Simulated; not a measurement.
# Rb chain started as a strip of triangles: one chain at several levels of theory

Aim: how far do the period, the moment and the conductance of the Rb chain started as a strip of triangles depend on the functional, the datasets and spin-orbit coupling, and at what cost?

Program: an electronic-structure code. Level of theory: DFT PBE, plane waves, PAW; relaxation of a chain's period, in the first sound run; inputs show where later runs differ. Results are calculated unless marked as measured.

## 1. Starting point

The cell holds 2 atoms: 2 Rb. Cell: a = 13.500 Å, b = 12.000 Å, c = 4.305 Å, α = 90.0°, β = 90.0°, γ = 90.0°. Vacuum lies along a and b. The structure's axis is c.

## 2. The relaxed wire, level PBE, cutoff 420 eV

Band widths follow the bond lengths, so the chain is relaxed first. The atoms and the third cell vector are free; the box across stays fixed as vacuum. Moments are seeded so that a magnetic state can form if it lies lower. A Fermi-Dirac smearing is set since the result may be a metal. The pressure printed is a third of the stress's trace over the whole box, vacuum included; only the stress along the axis is relaxed.

Contents of input.yaml:

```yaml
crystal:
  lattice:
    - [13.5, 0.0, 0.0]
    - [0.0, 12.0, 0.0]
    - [0.0, 0.0, 4.3054]
  atoms:
    - { symbol: Rb, position: [0.363762963, 0.5, 0.0], spin: 0.5 }
    - { symbol: Rb, position: [0.636237037, 0.5, 0.5], spin: 0.5 }
magnetization:
  spin_polarized: true
kpoints:
  mp_grid: { grid: [1, 1, 19] }
scf:
  occupations: { method: fermi_dirac, width: 0.05 }
hamiltonian:
  xc: pbe
relax:
  cell: { fix: [a, b, alpha, beta, gamma] }
  max_steps: 60
```

The run is started by

```
$ dft run input.yaml --threads 8 --pin off --max-ram 16384MiB --backend cpu --events-out ev --progress --plain --runs-dir out
```

Numbers of over 12 decimals in the logs are rounded to 6 here.

What it wrote:

```text
Engine: dft, aarch64-unknown-linux-gnu
Pseudopotentials: kind: paw
Pseudopotential: Rb, paw, valence charge 9, recommended cutoff 420 eV (normal), Rb.paw
Functional definition: PBE
  parameter kappa = 0.804
  parameter beta = 0.066725
  exchange = pbe_x(kappa = kappa, mu = beta*pi^2/3)
  correlation = pbe_c(beta = beta)
Crystal: 2 atoms, lattice volume = 697.475 Å³
Basis set: ecut = 420 eV, 13647 PW (Γ), exchange–correlation on 192×162×60 points (8 copies of the dense FFT grid, shifted against one another)
Bands: 14, of which v1, the nominal top of the filled ones, is band 9 counted from 1 (8 counted from 0)
Symmetry: 8 space group operations
Space group: Pmma (ITA 51), of the structure as read, at distance tolerance 8.9e-5 Å
Magnetic group: BNS 51.289 (UNI 387), of the structure as read, at distance tolerance 8.9e-5 Å
k-points: 10 of 19
Non-local potential: Rb, projectors of the file, l = 0: 3, l = 1: 2, l = 2: 2
PAW form: soft (Blöchl's): semilocal exchange-correlation on the pseudo side does not see the compensation charge
PAW one-centre angular grid: Rb, 110 points (default); XC on 64 Gauss nodes
Initial density: superposition of atomic densities (neutral atoms: chi_scale 0, normalization atom)
Starting moments: Σ|m| = 1 μB on 2 of 2 sites
Initial wavefunctions: pseudopotential atomic-orbital guess
Functional: x = pbe(κ = 0.804, μ = 0.219515), c = pbe(β = 0.066725)
iter 1 solved again at ethr=1.41e-3 eV; its pass at ethr=3.10e-3 eV (dr2=2.55e-1 eV) is discarded
SCF iter   1: F=—  HF=-6533.865863 eV  |F-HF|=—  |Δ(HF+E_count)|=         —  Δρ=4.91e-3 (↑4.91e-3 ↓4.00e-3)  dr2=2.58e-1  dr2_m=1.20e-1  M=0.096 μB ∫|m|=0.101 μB  β_m=0.30  ethr=1.41e-3  ⟨swp⟩=1.0  Hψ=2452  notcnv=0
preconditioner: auto → LDOS  [metal: Δε(μ)=0.035 eV  Ē_g=1.991 eV  σ=0.050 eV  W_gap=0.17  n_scr=28 (ndim 8)  ℏωp=2.0 eV  f_vac=0.592  D(μ)=2.21/eV (n_scr^D=8)]
spin=Collinear: LDOS preconditioning applied to the charge; magnetization (m = ρ↑ − ρ↓) channel mixes plain (no charge-response kernel on spin).
SCF iter   2: F=—  HF=-6533.888324 eV  |F-HF|=—  |Δ(HF+E_count)|=   2.25e-2  Δρ=3.43e-3 (↑3.43e-3 ↓2.93e-3)  dr2=1.52e-1  dr2_m=6.03e-2  M=0.083 μB ∫|m|=0.087 μB  β_m=0.30  ethr=1.41e-3  ⟨swp⟩=1.5  Hψ=290  notcnv=0
SCF iter   3: F=—  HF=-6533.893277 eV  |F-HF|=—  |Δ(HF+E_count)|=   4.95e-3  Δρ=2.51e-3 (↑1.96e-3 ↓2.51e-3)  dr2=1.60e-2  dr2_m=3.05e-2  M=0.072 μB ∫|m|=0.074 μB  β_m=0.30  ethr=8.43e-4  ⟨swp⟩=3.5  Hψ=561  notcnv=0
SCF iter   4: F=—  HF=-6533.903533 eV  |F-HF|=—  |Δ(HF+E_count)|=   1.03e-2  Δρ=1.62e-3 (↑1.62e-3 ↓1.53e-3)  dr2=8.24e-3  dr2_m=1.54e-2  M=0.061 μB ∫|m|=0.062 μB  β_m=0.30  ethr=8.89e-5  ⟨swp⟩=2.6  Hψ=548  notcnv=0
SCF iter   5: F=—  HF=-6533.907867 eV  |F-HF|=—  |Δ(HF+E_count)|=   4.33e-3  Δρ=1.14e-3 (↑1.08e-3 ↓1.14e-3)  dr2=1.12e-3  dr2_m=7.84e-3  M=0.052 μB ∫|m|=0.052 μB  β_m=0.30  ethr=4.58e-5  ⟨swp⟩=2.8  Hψ=468  notcnv=0
SCF iter   6: F=—  HF=-6533.910869 eV  |F-HF|=—  |Δ(HF+E_count)|=   3.00e-3  Δρ=8.20e-4 (↑8.20e-4 ↓7.64e-4)  dr2=2.83e-4  dr2_m=3.99e-3  M=0.044 μB ∫|m|=0.045 μB  β_m=0.30  ethr=6.24e-6  ⟨swp⟩=2.5  Hψ=477  notcnv=0
SCF iter   7: F=—  HF=-6533.912287 eV  |F-HF|=—  |Δ(HF+E_count)|=   1.42e-3  Δρ=5.71e-4 (↑5.71e-4 ↓5.59e-4)  dr2=1.29e-4  dr2_m=2.03e-3  M=0.038 μB ∫|m|=0.038 μB  β_m=0.30  ethr=1.57e-6  ⟨swp⟩=2.7  Hψ=499  notcnv=0
Mixer restart at iter 7: flushing history
spin-set hold released at iteration 7 (site moments contracting): the magnetisation degrees of freedom join the quasi-Newton model from the next iteration; the mixer history was flushed
SCF iter   8: F=—  HF=-6533.913001 eV  |F-HF|=—  |Δ(HF+E_count)|=   7.14e-4  Δρ=4.08e-4 (↑4.08e-4 ↓4.00e-4)  dr2=8.47e-5  dr2_m=1.04e-3  M=0.033 μB ∫|m|=0.033 μB  β_m=0.65  ethr=7.18e-7  ⟨swp⟩=1.1  Hψ=283  notcnv=0
SCF iter   9: F=—  HF=-6533.913840 eV  |F-HF|=—  |Δ(HF+E_count)|=   8.39e-4  Δρ=1.75e-5 (↑1.75e-5 ↓1.50e-5)  dr2=6.00e-6  dr2_m=1.48e-6  M=0.015 μB ∫|m|=0.015 μB  β_m=0.82  ethr=4.71e-7  ⟨swp⟩=2.0  Hψ=425  notcnv=0
SCF iter  10: F=—  HF=-6533.913900 eV  |F-HF|=—  |Δ(HF+E_count)|=   5.97e-5  Δρ=1.07e-5 (↑1.07e-5 ↓9.37e-6)  dr2=1.08e-6  dr2_m=5.92e-7  M=0.010 μB ∫|m|=0.010 μB  β_m=0.91  ethr=3.34e-8  ⟨swp⟩=2.8  Hψ=485  notcnv=0
SCF iter  11: F=—  HF=-6533.913914 eV  |F-HF|=—  |Δ(HF+E_count)|=   1.39e-5  Δρ=3.87e-6 (↑3.65e-6 ↓3.87e-6)  dr2=7.45e-8  dr2_m=7.92e-8  M=0.003 μB ∫|m|=0.004 μB  β_m=0.96  ethr=5.56e-10  ⟨swp⟩=3.2  Hψ=1185  notcnv=0
SCF iter  12: F=—  HF=-6533.913916 eV  |F-HF|=—  |Δ(HF+E_count)|=   1.66e-6  Δρ=2.09e-6 (↑2.09e-6 ↓1.77e-6)  dr2=5.14e-8  dr2_m=2.02e-8  M=0.002 μB ∫|m|=0.002 μB  β_m=0.98  ethr=4.14e-10  ⟨swp⟩=5.1  Hψ=904  notcnv=0
SCF iter  13: F=—  HF=-6533.913916 eV  |F-HF|=—  |Δ(HF+E_count)|=   4.99e-7  Δρ=9.76e-7 (↑9.76e-7 ↓8.63e-7)  dr2=3.96e-9  dr2_m=4.95e-9  M=0.001 μB ∫|m|=0.001 μB  β_m=0.98  ethr=2.86e-10  ⟨swp⟩=4.8  Hψ=865  notcnv=0
SCF iter  14: F=—  HF=-6533.913916 eV  |F-HF|=—  |Δ(HF+E_count)|=   1.35e-7  Δρ=3.14e-7 (↑3.14e-7 ↓2.86e-7)  dr2=2.68e-10  dr2_m=5.39e-10  M=0.000 μB ∫|m|=0.000 μB  β_m=0.99  ethr=2.20e-11  ⟨swp⟩=4.3  Hψ=764  notcnv=0
SCF iter  15: F=—  HF=-6533.913916 eV  |F-HF|=—  |Δ(HF+E_count)|=   1.65e-8  Δρ=1.35e-7 (↑1.35e-7 ↓1.35e-7)  dr2=2.24e-11  dr2_m=1.12e-10  M=0.000 μB ∫|m|=0.000 μB  β_m=0.99  ethr=1.49e-12  ⟨swp⟩=3.8  Hψ=656  notcnv=0
SCF iter  16: F=-6533.913916 eV  HF=-6533.913916 eV  |F-HF|=1.04e-10  |Δ(HF+E_count)|=   3.89e-9  Δρ=4.22e-8 (↑3.62e-8 ↓4.22e-8)  dr2=5.23e-12  dr2_m=9.56e-12  M=0.000 μB ∫|m|=0.000 μB  ethr=1.00e-12  ⟨swp⟩=3.4  Hψ=577  notcnv=0
WARN: the starting moments were not kept: the SCF closed with an absolute magnetisation of 3.5e-5 μB, where they sum to 1 μB in size (2 sites). That is at most 0.1 of that sum. Measured as dr2_m measures the in/out step, that magnetisation stands 2.1e-11 eV from none, at or under the dr2_threshold of 1.0e-7 eV: it is no larger than a step whose dr2_m would equal this threshold. The system may hold no moment; this SCF [...]
SCF 1 converged in 16 iterations: F = -6533.913916 eV  dr2 = 5.23e-12
  greatest PAW one-centre occupation: 0.976 electrons in one spin orbital (limit 2), on the Rb atom at site 1 (counted from 0), in its partial waves of l = 0
relax step   1: F+E_penalty+E_count = -6533.91391633 eV  Δ(F+E_penalty+E_count) = +0.000e0 eV  max|allowed force component| = 2.912e-1 eV/Å  Δτ_max = 0.0000 Å  P = +0.189 GPa  Ω = 697.475 Å³  fix = [a, b, alpha, beta, gamma]  reactions: a +0.264, b -0.018 GPa  (16 SCF iters, dr2 threshold 1.00e-7 eV, accepted)
Crystal: 2 atoms, lattice volume = 702.618 Å³
[...]
relax step   5: F+E_penalty+E_count = -6534.04736400 eV  Δ(F+E_penalty+E_count) = -2.427e-3 eV  max|allowed force component| = 4.093e-3 eV/Å  Δτ_max = 0.0204 Å  P = +0.007 GPa  Ω = 753.107 Å³  energy of the carried Pulay correction = -1.657e-5 eV  fix = [a, b, alpha, beta, gamma]  reactions: a +0.012, b -0.018 GPa  (7 SCF iters, dr2 threshold 7.19e-9 eV, accepted)
[...]
relax step   6: F+E_penalty+E_count = -6534.04799145 eV  Δ(F+E_penalty+E_count) = -6.275e-4 eV  max|allowed force component| = 1.027e-2 eV/Å  Δτ_max = 0.0044 Å  P = -0.001 GPa  Ω = 759.723 Å³  energy of the carried Pulay correction = -1.846e-5 eV  fix = [a, b, alpha, beta, gamma]  reactions: a +0.005, b -0.018 GPa  (8 SCF iters, accepted)
[...]
relax step   7: F+E_penalty+E_count = -6534.04824840 eV  Δ(F+E_penalty+E_count) = -2.570e-4 eV  max|allowed force component| = 1.042e-2 eV/Å  Δτ_max = 0.0066 Å  P = -0.003 GPa  Ω = 763.160 Å³  energy of the carried Pulay correction = -1.943e-5 eV  fix = [a, b, alpha, beta, gamma]  reactions: a +0.004, b -0.018 GPa  (8 SCF iters, dr2 threshold 6.59e-9 eV, accepted)
[...]
relax step   8: F+E_penalty+E_count = -6534.04861939 eV  Δ(F+E_penalty+E_count) = -3.710e-4 eV  max|allowed force component| = 6.155e-3 eV/Å  Δτ_max = 0.0230 Å  P = -0.005 GPa  Ω = 768.512 Å³  energy of the carried Pulay correction = -2.094e-5 eV  fix = [a, b, alpha, beta, gamma]  reactions: a +0.007, b -0.017 GPa  (10 SCF iters, dr2 threshold 6.79e-9 eV, accepted)
[...]
relax step   9: F+E_penalty+E_count = -6534.04871354 eV  Δ(F+E_penalty+E_count) = -9.415e-5 eV  max|allowed force component| = 1.443e-3 eV/Å  Δτ_max = 0.0153 Å  P = -0.003 GPa  Ω = 769.846 Å³  energy of the carried Pulay correction = -2.132e-5 eV  fix = [a, b, alpha, beta, gamma]  reactions: a +0.011, b -0.017 GPa  (9 SCF iters, accepted)
Basis set: ecut = 420 eV, 15007 PW (Γ), exchange–correlation on 192×162×64 points (8 copies of the dense FFT grid, shifted against one another)
Initial wavefunctions: pseudopotential atomic-orbital guess (no wavefunctions were taken with the density)
iter 1 solved again at ethr=6.11e-6 eV; its pass at ethr=3.10e-3 eV (dr2=1.10e-3 eV) is discarded
SCF iter   1: F=—  HF=-6534.048670 eV  |F-HF|=—  |Δ(HF+E_count)|=         —  Δρ=5.11e-6 (↑5.11e-6 ↓5.11e-6)  dr2=1.23e-7  dr2_m=9.10e-12  M=-0.000 μB ∫|m|=0.000 μB  β_m=0.30  ethr=6.11e-6  ⟨swp⟩=3.9  Hψ=2722  notcnv=0
eigensolver tolerance schedule: the retry pair's looser diagonalisation over-reported the residual by 8942.86 of it (diagonalisation noise at an unbounded share of the residual, at the tolerance the schedule requests for it); recorded, not acted on — ethr = c·dr2/N_el stays at c = 1.0e-1
preconditioner: auto → LDOS  [metal: Δε(μ)=0.070 eV  Ē_g=1.808 eV  σ=0.050 eV  W_gap=0.32  n_scr=36 (ndim 8)  ℏωp=1.9 eV  f_vac=0.604  D(μ)=2.91/eV (n_scr^D=8)]
spin=Collinear: LDOS preconditioning applied to the charge; magnetization (m = ρ↑ − ρ↓) channel mixes plain (no charge-response kernel on spin).
SCF iter   2: F=—  HF=-6534.048753 eV  |F-HF|=—  |Δ(HF+E_count)|=   8.26e-5  Δρ=2.94e-6 (↑2.94e-6 ↓2.94e-6)  dr2=2.32e-8  dr2_m=7.76e-12  M=-0.000 μB ∫|m|=0.000 μB  β_m=0.40  ethr=6.83e-10  ⟨swp⟩=3.5  Hψ=652  notcnv=0
SCF iter   3: F=—  HF=-6534.048755 eV  |F-HF|=—  |Δ(HF+E_count)|=   2.37e-6  Δρ=1.45e-6 (↑1.45e-6 ↓1.45e-6)  dr2=6.05e-9  dr2_m=6.02e-12  M=-0.000 μB ∫|m|=0.000 μB  β_m=0.51  ethr=1.29e-10  ⟨swp⟩=2.8  Hψ=380  notcnv=0
SCF iter   4: F=—  HF=-6534.048756 eV  |F-HF|=—  |Δ(HF+E_count)|=   6.07e-7  Δρ=1.42e-7 (↑1.42e-7 ↓1.38e-7)  dr2=5.13e-10  dr2_m=3.61e-12  M=-0.000 μB ∫|m|=0.000 μB  β_m=0.76  ethr=3.36e-11  ⟨swp⟩=3.4  Hψ=485  notcnv=0
SCF iter   5: F=—  HF=-6534.048757 eV  |F-HF|=—  |Δ(HF+E_count)|=   5.99e-7  Δρ=3.82e-8 (↑3.82e-8 ↓3.16e-8)  dr2=4.61e-11  dr2_m=1.99e-12  M=-0.000 μB ∫|m|=0.000 μB  β_m=0.88  ethr=2.85e-12  ⟨swp⟩=4.4  Hψ=524  notcnv=0
SCF iter   6: F=-6534.048757 eV  HF=-6534.048757 eV  |F-HF|=1.82e-12  |Δ(HF+E_count)|=   3.99e-9  Δρ=1.74e-8 (↑1.74e-8 ↓1.22e-8)  dr2=5.91e-12  dr2_m=9.96e-13  M=-0.000 μB ∫|m|=0.000 μB  ethr=1.00e-12  ⟨swp⟩=7.4  Hψ=1180  notcnv=0
the starting moments were not kept: the SCF closed with an absolute magnetisation of 3.0e-5 μB, where they sum to 1 μB in size (2 sites). That is at most 0.1 of that sum. Measured as dr2_m measures the in/out step, that magnetisation stands 1.2e-11 eV from none, at or under the dr2_threshold of 2.0e-11 eV: it is no larger than a step whose dr2_m would equal this threshold.
SCF 10 converged in 6 iterations: F = -6534.048757 eV  dr2 = 5.91e-12
relax step  10: F+E_penalty+E_count = -6534.04875666 eV  Δ(F+E_penalty+E_count) = -4.312e-5 eV  max|allowed force component| = 1.451e-3 eV/Å  Δτ_max = 0.0000 Å  P = -0.003 GPa  Ω = 769.846 Å³  fix = [a, b, alpha, beta, gamma]  reactions: a +0.011, b -0.017 GPa  stress off target by 2.04e-3 GPa on what of the cell is left free  SCF on the basis re-selected at this cell (its energy is not comparable with the rows above)  (6 SCF iters)
basis re-selected at this cell: Δ(F+E_penalty+E_count) = -4.312e-5 eV, ΔP = +0.000 GPa vs the last step (what re-selecting the basis moved, of the pressure what is left beyond the Pulay correction that the steps carried, after the strain that the cell walked since its last selection, with what the two solves' SCF thresholds leave and, on support functions, any second-order correction that the steps lacked; it is no measure of the basis error at this ecutwfc). The dense FFT grid was sized anew with the basis: this SCF ran on 96×81×32 points, the steps before it on 96×81×30, so part of this shift can come from that change (see relax.cell in the input reference). [rest of the remark cut]
SCF converged after 6 iterations
Magnetization: -0.0000 μB (9.0000 up, 9.0000 down)
Absolute magnetization: 0.0000 μB (∫|ρ↑−ρ↓|, with the PAW one-centre terms)
Spin contamination: 0.0000 ħ² per cell (⟨S²⟩ above its minimum at these occupations)
Per-site moments (μB) at R_I (Å): [(-3.928273802024675e-6, 1.960257), (-3.928273801999053e-6, 1.960257)]
Free energy (F): -6534.048757 eV
Harris-Foulkes:  -6534.048757 eV  (|F-HF|=1.82e-12)
Internal energy: -6534.025835 eV  (E = F + TS)
E sigma→0 (E₀):  -6534.037296 eV
Entropy (-TS):   -0.022922 eV (-11.461 meV/atom)
Fermi energy:    -1.105833 eV
--- Per-component energies (eV) ---
  E_band       = -298.479941
  E_kinetic    = 380.550565
  E_local      = -2368.288967  (includes V_loc(G=0)·N_el)
  E_nonlocal   = 347.393676
  E_hartree    = 842.457453
  E_xc         = -257.598440
  E_vxc        = -269.101571  (∫ρ·V_xc dr)
  E_paw        = -5236.064405  (= ΣΔE_a)
  E_vpaw       = -73.948498  (= ΣTr[D̂ρ^β])
  E_aug_tail   = -0.000002  (compensation charges beyond the density's cutoff)
  E_ewald      = -242.475714
  E_smearing   = -0.022922  (= −TS)
  E_closure    = -0.000000  (closes the sum)
  Σ components = -6534.048757   (vs F -6534.048757, Δ=0.00e0)
--- Forces (eV/Å), atoms counted from 1 ---
  atom   1  Rb     0.00145112     0.00000000     0.00000000
  atom   2  Rb    -0.00145112     0.00000000     0.00000000
  max |Σ_I F_I| component: 2.17e-19 eV/Å
--- Stress (GPa, compression-positive) ---
        0.010542       0.000000       0.000000
        0.000000      -0.017410       0.000000
        0.000000       0.000000      -0.002037
  P = ⅓ Tr σ = -0.0030 GPa (-0.030 kbar)
--- Relaxed structure (9 steps of the walk, 9 accepted, 1 SCFs on fresh bases) ---
  F+E_penalty+E_count = -6534.04875666 eV   max|allowed force component| = 1.451e-3 eV/Å   (the final SCF, on the basis selected at the relaxed cell)
  cell:  # Å, volume = 769.8462 Å³
    - [13.5, 0.0, 0.0]
    - [0.0, 12.0, 0.0]
    - [0.0, 0.0, 4.752137]
  atoms:
    - { symbol: Rb, position: [0.341981, 0.5, 0.0] }
    - { symbol: Rb, position: [0.658019, 0.5, 0.5] }
```

Wall time 27 s (8 threads of Arm Neoverse V1, shared host); peak memory 1.1 GiB.

The steps of the relaxation:

```tsv
step	energy less that of the first step (eV)	largest force component (eV/Å)	pressure (GPa)	volume (Å³)
1	0.0000	0.2912	0.19	697.47
2	-0.0337	0.2345	0.16	702.62
3	-0.1189	0.0566	0.06	729.40
4	-0.1310	0.0104	0.02	743.67
5	-0.1334	0.0041	0.01	753.11
6	-0.1341	0.0103	0.00	759.72
7	-0.1343	0.0104	0.00	763.16
8	-0.1347	0.0062	0.00	768.51
9	-0.1348	0.0014	0.00	769.85
10*	-0.1348	0.0015	0.00	769.85
```

Relaxation steps marked * repeat the geometry before them on a plane-wave basis chosen anew for their cell, so energy and pressure can jump there.

Forces are held to the 8 operations that the run works with; a distortion that breaks them can't arise in this run.

```tsv
cell as run	before	after	change
c (Å)	4.305	4.752	+10.4 %
```

The atoms that moved most (Å, along periodic axes as changes of fractional coordinates times the final cell, across vacuum about the mean position):

```tsv
atom	dx	dy	dz	length
Rb1	-0.294	0.000	0.000	0.294
Rb2	0.294	0.000	0.000	0.294
```

The relaxed structure:

```cif
data_structure
_symmetry_space_group_name_H-M 'P 1'
_symmetry_Int_Tables_number 1
_cell_length_a 13.5000
_cell_length_b 12.0000
_cell_length_c 4.7521
_cell_angle_alpha 90.000
_cell_angle_beta 90.000
_cell_angle_gamma 90.000
_cell_volume 769.85
loop_
_atom_site_label
_atom_site_type_symbol
_atom_site_fract_x
_atom_site_fract_y
_atom_site_fract_z
_atom_site_occupancy
Rb1 Rb 0.34198 0.50000 0.00000 1
Rb2 Rb 0.65802 0.50000 0.50000 1
```

Numbers from this step:

```yaml
energy_at_zero_smearing: -6534.0373 eV
cell_length_along_the_wire: 4.752 Å
```

The cell's length comes to 4.752 Å with no moment.

[end of part 1 of 3]

[Logs are printed without paths, hosts, clocks, repeated set-up lines and the standing remarks that a program may print on its own settings, such as how far it seeks lower states.]

[Hosts, paths, dates, database ids (printed as entryN), source tags and the programs' standing remarks are cut or masked in the printed files.]
